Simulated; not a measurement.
Entries from a set of simulations; values are calculated unless marked as measured.

### Si(111) with OH, oxygen in 2 back bonds: bands and core levels

The cell holds 38 atoms: 8 H, 6 O and 24 Si. Cell: a = 7.679 Å, b = 7.679 Å, c = 25.234 Å, α = 90.0°, β = 90.0°, γ = 60.0°. It derives from Si. How the cell was made: terminated face; group: OH; share of top atoms: 1; rest: H; oxygen in back bonds: 2; lower face: H.; then relaxed. Regions: ad, 10 atoms (6 O and 4 H); L1, 4 atoms (4 Si); L2, 4 atoms (4 Si); L3, 4 atoms (4 Si); mid, 4 atoms (4 Si); rest, 12 atoms (8 Si and 4 H). Vacuum lies along c.

* method: DFT, PBE, plane-wave PAW, default files, scalar-relativistic
* program: unnamed code
* settings of one run: cutoff 420 eV, 3×3×1 k-mesh, Fermi-Dirac occupations, smearing width 0.02 eV, photon energies (21.2, 150, 250, 1486.7, 8047.8) eV, gaussian fwhm 0.45 eV, lorentzian fwhm at zero 0.1 eV, lorentzian slope 0.05 eV per eV, sample temperature 20 K, light unpolarised, analyser angle 54.7 deg from the beam (unpolarised) or the polarisation (linear), emission gaussian fwhm 0.5 eV, emission angle 75 deg from the normal, DOS method Gaussian, spectral half width 0.1 eV, supercell matrix ([2, 0, 0], [0, 2, 0], [0, 0, 1]), paw, dipole on, PAW set soft 2
* cost: 2 runs, 12 min in all on 8 threads of Arm Neoverse N1, shared host (the runs of this entry)
* notes: The program’s warnings: xc potential rough in thin density. The affinity uses the Kohn–Sham gap, which is too small, so the true affinity is lower and the true ionisation potential usually higher.
* ionisation potential: 5.03 eV (upper face; lower face 4.75 eV)
* electron affinity (Kohn–Sham): 3.80 eV (slab's lowest empty level against the upper vacuum)

The valence top of Si(111) with OH, oxygen in 2 back bonds lies 5.03 eV (upper face; lower face 4.75 eV) below the vacuum and the lowest empty level 3.80 eV below the vacuum of the upper face. Only the strongest levels a point were stored, too few to count surface states.

[Hosts, paths, dates, database ids (printed as entryN), source tags and the programs' standing remarks are cut or masked in the printed files.]

[Maps of the electrostatic potential energy from the program leave out the sawtooth potential of an applied field or a dipole correction, so their vacuum need not be flat; work functions include it.]
